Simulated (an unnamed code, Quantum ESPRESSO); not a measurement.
# honeycomb GeSe, layer by layer, part 2 of 7

Wanted: polarisability and band edges of honeycomb GeSe, layer by layer.

Quantum ESPRESSO 7.5; plane-wave DFT, PBE, SG15 norm-conserving pseudopotentials; geometry by the unnamed code with PAW datasets.

So far. Step 2 (Geometry from the unnamed code, 1 layer): Little changed from the start: no atom moved by 0.005 Å and no cell edge by 0.1 %.

### Step 3. Self-consistent run, 1 layer: no field

The zero-field run is the reference. tefield and dipfield are on already, so that all runs share k-points and boundary.

Level of this step: plane-wave DFT, PBE, SG15 norm-conserving pseudopotentials (Quantum ESPRESSO 7.5).

The input, n1.f0.in:

```
&control
  prefix = 'n1.f0'
  outdir = './out'
  pseudo_dir = './pseudo'
  calculation = 'scf'
  tprnfor = .true.
  tefield = .true.
  dipfield = .true.
/
&system
  ibrav = 0
  nat = 2
  ntyp = 2
  ecutwfc = 60
  ecutrho = 240
  occupations = 'smearing'
  smearing = 'fd'
  degauss = 0.004
  edir = 3
  emaxpos = 0.97
  eopreg = 0.04
  eamp = 0.0
  nbnd = 14
/
&electrons
  conv_thr = 1e-09
  mixing_beta = 0.4
  electron_maxstep = 120
  mixing_mode = 'plain'
/
ATOMIC_SPECIES
  Se  78.9710  Se_ONCV_PBE-1.2.upf
  Ge  72.6300  Ge_ONCV_PBE-1.2.upf
CELL_PARAMETERS angstrom
  3.67023076241959 0.00000000000000 -0.00000000000000
  -1.83511538120980 3.17851307800650 -0.00000000000000
  -0.00000000000000 -0.00000000000000 18.45000000000000
ATOMIC_POSITIONS crystal
  Se  0.666666666667 0.333333333333 0.460907443131
  Ge  0.333333333333 0.666666666667 0.539092556869
K_POINTS automatic
  12 12 1 0 0 0
```

Launch:

```bash
OMP_NUM_THREADS=1 mpirun -n 4 pw.x -nk 4 -in n1.f0.in > n1.f0.out
```

Log:

```text
Program PWSCF v.7.5 starts
[citation notice left out]

     Parallel version (MPI & OpenMP), running on       4 processor cores
     Number of MPI processes:                 4
     Threads/MPI process:                     1

     MPI processes distributed on     1 nodes
[...]
Current dimensions of program PWSCF are:
     Max number of different atomic species (ntypx) = 10
     Max number of k-points (npk) =  40000
     Max angular momentum in pseudopotentials (lmaxx) =  4
     Presently no symmetry can be used with electric field

     K-points division:     npool     =       4
     Subspace diagonalization in iterative solution of the eigenvalue problem:
     a serial algorithm will be used

     G-vector sticks info
     --------------------
     sticks:   dense  smooth     PW     G-vecs:    dense   smooth      PW
     Sum         805     805    253                91095    91095   15961

     Using Slab Decomposition

     bravais-lattice index     =            0
     lattice parameter (alat)  =       6.9357  a.u.
     unit-cell volume          =    1452.4806 (a.u.)^3
     number of atoms/cell      =            2
     number of atomic types    =            2
     number of electrons       =        20.00
     number of Kohn-Sham states=           14
     kinetic-energy cutoff     =      60.0000  Ry
     charge density cutoff     =     240.0000  Ry
     scf convergence threshold =      1.0E-09
     mixing beta               =       0.4000
     number of iterations used =            8  plain     mixing
     Exchange-correlation= PBE
                           (   1   4   3   4   0   0   0)

     celldm(1)=   6.935731  celldm(2)=   0.000000  celldm(3)=   0.000000
     celldm(4)=   0.000000  celldm(5)=   0.000000  celldm(6)=   0.000000

     crystal axes: (cart. coord. in units of alat)
               a(1) = (   1.000000   0.000000  -0.000000 )
               a(2) = (  -0.500000   0.866025  -0.000000 )
               a(3) = (  -0.000000  -0.000000   5.026932 )

     reciprocal axes: (cart. coord. in units 2 pi/alat)
               b(1) = (  1.000000  0.577350  0.000000 )
               b(2) = (  0.000000  1.154701  0.000000 )
               b(3) = (  0.000000  0.000000  0.198928 )

     PseudoPot. # 1 for Se read from file:
     ./pseudo/Se_ONCV_PBE-1.2.upf
     Pseudo is Norm-conserving, Zval =  6.0
     Generated using ONCVPSP code by D. R. Hamann
     Using radial grid of  602 points,  6 beta functions with:
                l(1) =   0
                l(2) =   0
                l(3) =   1
                l(4) =   1
                l(5) =   2
                l(6) =   2

     PseudoPot. # 2 for Ge read from file:
     ./pseudo/Ge_ONCV_PBE-1.2.upf
     Pseudo is Norm-conserving, Zval = 14.0
     Generated using ONCVPSP code by D. R. Hamann
     Using radial grid of  602 points,  6 beta functions with:
                l(1) =   0
                l(2) =   0
                l(3) =   1
                l(4) =   1
                l(5) =   2
                l(6) =   2

     atomic species   valence    mass     pseudopotential
     Se                6.00    78.97100     Se( 1.00)
     Ge               14.00    72.63000     Ge( 1.00)

     No symmetry found

   Cartesian axes

     site n.     atom                  positions (alat units)
         1        Se     tau(   1) = (   0.5000000   0.2886751   2.3169503  )
         2        Ge     tau(   2) = (  -0.0000000   0.5773503   2.7099816  )

     number of k points=    74  Fermi-Dirac smearing, width (Ry)=  0.0040
                       cart. coord. in units 2pi/alat
        k(    1) = (   0.0000000   0.0000000   0.0000000), wk =   0.0138889
        k(    2) = (   0.0000000   0.0962250   0.0000000), wk =   0.0277778
        k(    3) = (   0.0000000   0.1924501   0.0000000), wk =   0.0277778
        k(    4) = (   0.0000000   0.2886751   0.0000000), wk =   0.0277778
        k(    5) = (   0.0000000   0.3849002   0.0000000), wk =   0.0277778
        k(    6) = (   0.0000000   0.4811252   0.0000000), wk =   0.0277778
        k(    7) = (   0.0000000  -0.5773503   0.0000000), wk =   0.0138889
        k(    8) = (   0.0833333   0.0481125   0.0000000), wk =   0.0277778
        k(    9) = (   0.0833333   0.1443376   0.0000000), wk =   0.0277778
        k(   10) = (   0.0833333   0.2405626   0.0000000), wk =   0.0277778
[...]
k(   74) = (  -0.5000000  -0.8660254   0.0000000), wk =   0.0138889

     Dense  grid:    91095 G-vectors     FFT dimensions: (  36,  36, 180)

     Initial potential from superposition of free atoms

     starting charge      19.9282, renormalised to      20.0000

     negative rho (up, down):  2.445E-04 0.000E+00

     Adding external electric field

     Computed dipole along edir(3) :
        Dipole                0.0098 Ry au,          0.0250 Debye
        Dipole field          0.0001 Ry au,

        Potential amp.       -0.0057 Ry
        Total length         33.4708 bohr

     Starting wfcs are random

     Self-consistent Calculation

     iteration #  1     ecut=    60.00 Ry     beta= 0.40
     Davidson diagonalization with overlap
     ethr =  1.00E-02,  avg # of iterations = 11.8

     Threshold (ethr) on eigenvalues was too large:
     Diagonalizing with lowered threshold

     Davidson diagonalization with overlap
     ethr =  3.36E-04,  avg # of iterations =  3.7

     negative rho (up, down):  2.739E-05 0.000E+00

     Adding external electric field

     Computed dipole along edir(3) :
        Dipole                0.2803 Ry au,          0.7125 Debye
        Dipole field          0.0024 Ry au,

        Potential amp.       -0.1623 Ry
        Total length         33.4708 bohr

     total energy              =    -160.49161984 Ry
     estimated scf accuracy    <       0.06208554 Ry

     iteration #  2     ecut=    60.00 Ry     beta= 0.40
[...]
negative rho (up, down):  1.950E-05 0.000E+00

[...]
Dipole                0.0247 Ry au,          0.0628 Debye
[...]
total energy              =    -160.49112838 Ry
     estimated scf accuracy    <       0.14195767 Ry

     iteration #  3     ecut=    60.00 Ry     beta= 0.40
[...]
negative rho (up, down):  7.043E-06 0.000E+00

[...]
Dipole                0.0539 Ry au,          0.1370 Debye
[...]
total energy              =    -160.51014520 Ry
     estimated scf accuracy    <       0.00650414 Ry

     iteration #  4     ecut=    60.00 Ry     beta= 0.40
[...]
negative rho (up, down):  6.978E-07 0.000E+00

[...]
Dipole                0.0567 Ry au,          0.1442 Debye
[...]
total energy              =    -160.51073352 Ry
     estimated scf accuracy    <       0.00062774 Ry

     iteration #  5     ecut=    60.00 Ry     beta= 0.40
[...]
negative rho (up, down):  1.417E-08 0.000E+00

[...]
Dipole                0.0568 Ry au,          0.1445 Debye
[...]
total energy              =    -160.51076450 Ry
     estimated scf accuracy    <       0.00004562 Ry

     iteration #  6     ecut=    60.00 Ry     beta= 0.40
[...]
Dipole                0.0571 Ry au,          0.1451 Debye
[...]
total energy              =    -160.51077040 Ry
     estimated scf accuracy    <       0.00000208 Ry

     iteration #  7     ecut=    60.00 Ry     beta= 0.40
[...]
Dipole                0.0572 Ry au,          0.1454 Debye
[...]
total energy              =    -160.51077073 Ry
     estimated scf accuracy    <       0.00000044 Ry

     iteration #  8     ecut=    60.00 Ry     beta= 0.40
[...]
Dipole                0.0571 Ry au,          0.1452 Debye
[...]
total energy              =    -160.51077080 Ry
     estimated scf accuracy    <       0.00000002 Ry

     iteration #  9     ecut=    60.00 Ry     beta= 0.40
[...]
Dipole                0.0571 Ry au,          0.1452 Debye
[...]
total energy              =    -160.51077081 Ry
     estimated scf accuracy    <          2.5E-09 Ry

     iteration # 10     ecut=    60.00 Ry     beta= 0.40
[...]
Dipole                0.0571 Ry au,          0.1452 Debye
[...]
End of self-consistent calculation

          k = 0.0000 0.0000 0.0000 ( 11479 PWs)   bands (ev):

   -26.5946 -26.5946 -26.5076 -26.5076 -26.4827 -16.2078  -9.2258  -3.1471
    -2.9836  -2.9836  -0.4188   1.6882   1.6882   2.4023

          k = 0.0000 0.0962 0.0000 ( 11463 PWs)   bands (ev):

   -26.5948 -26.5937 -26.5083 -26.5077 -26.4822 -16.1376  -9.2060  -3.6644
    -3.1160  -3.0326   0.0191   1.4496   1.8095   2.5241

          k = 0.0000 0.1925 0.0000 ( 11447 PWs)   bands (ev):

   -26.5955 -26.5911 -26.5101 -26.5081 -26.4807 -15.9335  -9.1817  -4.7007
    -3.4359  -2.9628   0.0675   1.5466   2.0507   2.8630

          k = 0.0000 0.2887 0.0000 ( 11411 PWs)   bands (ev):

   -26.5965 -26.5877 -26.5127 -26.5086 -26.4787 -15.6193  -9.2639  -5.5394
    -3.8039  -2.9673  -0.4126   1.7824   2.2106   3.2630

          k = 0.0000 0.3849 0.0000 ( 11395 PWs)   bands (ev):

   -26.5975 -26.5843 -26.5151 -26.5091 -26.4766 -15.2470  -9.5646  -5.9069
    -4.1188  -3.2196  -0.6228   1.4882   2.2370   3.8229

          k = 0.0000 0.4811 0.0000 ( 11372 PWs)   bands (ev):

   -26.5983 -26.5817 -26.5169 -26.5095 -26.4751 -14.9172  -9.9601  -5.8634
    -4.3250  -3.6455  -0.5236   1.0819   2.2037   4.0305

[...]
the Fermi energy is    -1.7508 ev

!    total energy              =    -160.51077081 Ry
     estimated scf accuracy    <          2.3E-10 Ry
     smearing contrib. (-TS)   =      -0.00000000 Ry
     internal energy E=F+TS    =    -160.51077081 Ry

     The total energy is F=E-TS. E is the sum of the following terms:
     one-electron contribution =    -565.29169508 Ry
     hartree contribution      =     284.01941169 Ry
     xc contribution           =     -21.45805001 Ry
     ewald contribution        =     142.21953437 Ry
     electric field correction =       0.00002823 Ry

     convergence has been achieved in  10 iterations

     Forces acting on atoms (cartesian axes, Ry/au):

     atom    1 type  1   force =    -0.00000014    0.00000002   -0.00001555
     atom    2 type  2   force =     0.00000014   -0.00000002    0.00001555

     Total force =     0.000022     Total SCF correction =     0.000051
     SCF correction compared to forces is large: reduce conv_thr to get better values

[...]
=------------------------------------------------------------------------------=
   JOB DONE.
=------------------------------------------------------------------------------=
[key lines of the parts left out:]
Dipole field          0.0005 Ry au,
```

This step gave:

| Quantity | Value |
| --- | --- |
| free energy | -2183.8603 eV |
| Fermi energy | -1.751 eV |
| dipole along the normal | 0.03023 e·Å |
| valence top, on the run's zero | -2.920 eV |
| conduction bottom, on the run's zero | -0.6228 eV |
| gap by band count | 2.298 eV |

The run needed 10 iterations to bring the estimated error under 1e-09 Ry.

### Step 4. Electrostatic potential, 1 layer

plot_num = 11 writes the bare and Hartree potential. It leaves out exchange and correlation, which fade slowly, so it flattens close to the surface.

The input, n1.f0.pot.in:

```
&inputpp
  prefix = 'n1.f0'
  outdir = './out'
  filplot = 'n1.f0.pot.dat'
  plot_num = 11
/
```

Launch:

```bash
OMP_NUM_THREADS=1 mpirun -n 4 pp.x -in n1.f0.pot.in > n1.f0.pot.out
```

Log:

```text
[banner, memory and clock lines left out]
Program POST-PROC v.7.5 starts

          URL

     ./out/n1.f0.save/

     IMPORTANT: XC functional enforced from input :
     Exchange-correlation= PBE
                           (   1   4   3   4   0   0   0)
     Any further DFT definition will be discarded
     Please, verify this is what you really want

     Adding external electric field

     Computed dipole along edir(3) :
        Dipole                0.0571 Ry au,          0.1452 Debye
        Dipole field          0.0005 Ry au,

        Potential amp.       -0.0331 Ry
        Total length         33.4708 bohr

     Calling punch_plot, plot_num =  11

     Adding external electric field

     Computed dipole along edir(3) :
        Dipole                0.0571 Ry au,          0.1452 Debye
        Dipole field          0.0005 Ry au,

        Potential amp.       -0.0331 Ry
        Total length         33.4708 bohr

     Writing data to file  n1.f0.pot.dat
     Message from routine chdens:
     namelist plot not found or invalid, exiting
```

Read from the output:

```
slope of the potential above                                          : 9.24e-5 eV/Å
upper vacuum line continued to the top atoms, over the valence top    : 5.594 eV
slope of the potential below                                          : -1.94e-5 eV/Å
lower vacuum line continued to the bottom atoms, over the valence top : 6.063 eV
vacuum level at the upper face over the valence top of the mesh       : 5.595 eV
vacuum level at the lower face over the valence top of the mesh       : 6.063 eV
```

Electrostatic potential energy of an electron, with the sawtooth; zero at the highest filled level of the SCF mesh. The potential energy, planar mean by z:

```
z (Å)  potential energy, planar mean (eV)
    0                                5.95
    1                                6.06
    2                                6.06
    3                                6.06
    4                                6.06
    5                                6.06
    6                                6.03
    7                                5.54
    8                               -3.37
    9                               -6.45
   10                               -4.76
   11                                3.19
   12                                5.42
   13                                5.58
   14                                5.59
   15                                5.59
   16                                5.59
   17                                5.59
   18                                5.66
```

### Step 5. Self-consistent run, 1 layer: field 0.1 V/Å

eamp is the field in Hartree atomic units (1 a.u. = 51.42 V/Å). With dipfield on, it is the field in the vacuum beside an isolated sheet. The run starts from the density of the one before.

n1.f1.in, as its differences from the input of step 3:

```diff
@@ -1,3 +1,3 @@
 &control
-  prefix = 'n1.f0'
+  prefix = 'n1.f1'
   outdir = './out'
@@ -21,3 +21,3 @@
   eopreg = 0.04
-  eamp = 0.0
+  eamp = 0.00194469
   nbnd = 14
@@ -29,2 +29,3 @@
   mixing_mode = 'plain'
+  startingpot = 'file'
 /
```

Launch:

```bash
cp -r out/n1.f0.save out/n1.f1.save
OMP_NUM_THREADS=1 mpirun -n 4 pw.x -nk 4 -in n1.f1.in > n1.f1.out
```

Log:

```text
[banner, memory and clock lines left out]
Program PWSCF v.7.5 starts
[...]
number of electrons       =        20.00
     number of Kohn-Sham states=           14
     kinetic-energy cutoff     =      60.0000  Ry
     charge density cutoff     =     240.0000  Ry
[...]
number of k points=    74  Fermi-Dirac smearing, width (Ry)=  0.0040
[...]
Dense  grid:    91095 G-vectors     FFT dimensions: (  36,  36, 180)
     The initial density is read from file :
[...]
Starting wfcs are random
[...]
estimated scf accuracy    <       0.00393592 Ry
[...]
estimated scf accuracy    <       0.01699302 Ry
[...]
estimated scf accuracy    <       0.00000283 Ry
[...]
estimated scf accuracy    <       0.00000084 Ry
[...]
estimated scf accuracy    <       0.00000002 Ry
[...]
estimated scf accuracy    <          2.0E-09 Ry
[...]
Computed dipole along edir(3) :
        Dipole                0.1056 Ry au,          0.2684 Debye
        Dipole field          0.0009 Ry au,
        E field amplitude [Ha a.u.]:  1.9447E-03
        Potential amp.        0.0690 Ry
        Total length         33.4708 bohr
[...]
the Fermi energy is    -1.7273 ev
!    total energy              =    -160.51108738 Ry
     estimated scf accuracy    <          2.6E-10 Ry
     smearing contrib. (-TS)   =      -0.00000000 Ry
     internal energy E=F+TS    =    -160.51108738 Ry
[...]
one-electron contribution =    -565.26984952 Ry
     hartree contribution      =     283.99847983 Ry
     xc contribution           =     -21.45893782 Ry
     ewald contribution        =     142.21953437 Ry
     electric field correction =      -0.00031424 Ry
     convergence has been achieved in   7 iterations
[...]
Total force =     0.000725     Total SCF correction =     0.000109
[...]
```

This step gave:

```
free energy                          : -2183.8646 eV
Fermi energy                         : -1.727 eV
dipole along the normal              : 0.05588 e·Å
valence top, on the run's zero       : -2.895 eV
conduction bottom, on the run's zero : -0.5964 eV
gap by band count                    : 2.299 eV
```

### Step 6. Potential by pp.x, 1 layer

The input, n1.f1.pot.in:

```
&inputpp
  prefix = 'n1.f1'
  outdir = './out'
  filplot = 'n1.f1.pot.dat'
  plot_num = 11
/
```

Launch:

```bash
OMP_NUM_THREADS=1 mpirun -n 4 pp.x -in n1.f1.pot.in > n1.f1.pot.out
```

This step gave:

```
slope of the potential above                                          : 0.1001 eV/Å
upper vacuum line continued to the top atoms, over the valence top    : 5.454 eV
slope of the potential below                                          : 0.09997 eV/Å
lower vacuum line continued to the bottom atoms, over the valence top : 6.177 eV
```

The slope in the vacuum is 0.100 eV/Å for an applied 0.10 V/Å, as it should be.

(Part 2 of 7 ends here.)

[Logs are printed without paths, hosts, clocks, repeated set-up lines and the standing remarks that a program may print on its own settings, such as how far it seeks lower states.]

[Hosts, paths, dates, database ids (printed as entryN), source tags and the programs' standing remarks are cut or masked in the printed files.]

[Maps of the electrostatic potential energy from the unnamed code leave out the sawtooth potential of an applied field or a dipole correction, so their vacuum need not be flat; planar profiles and work functions include it.]
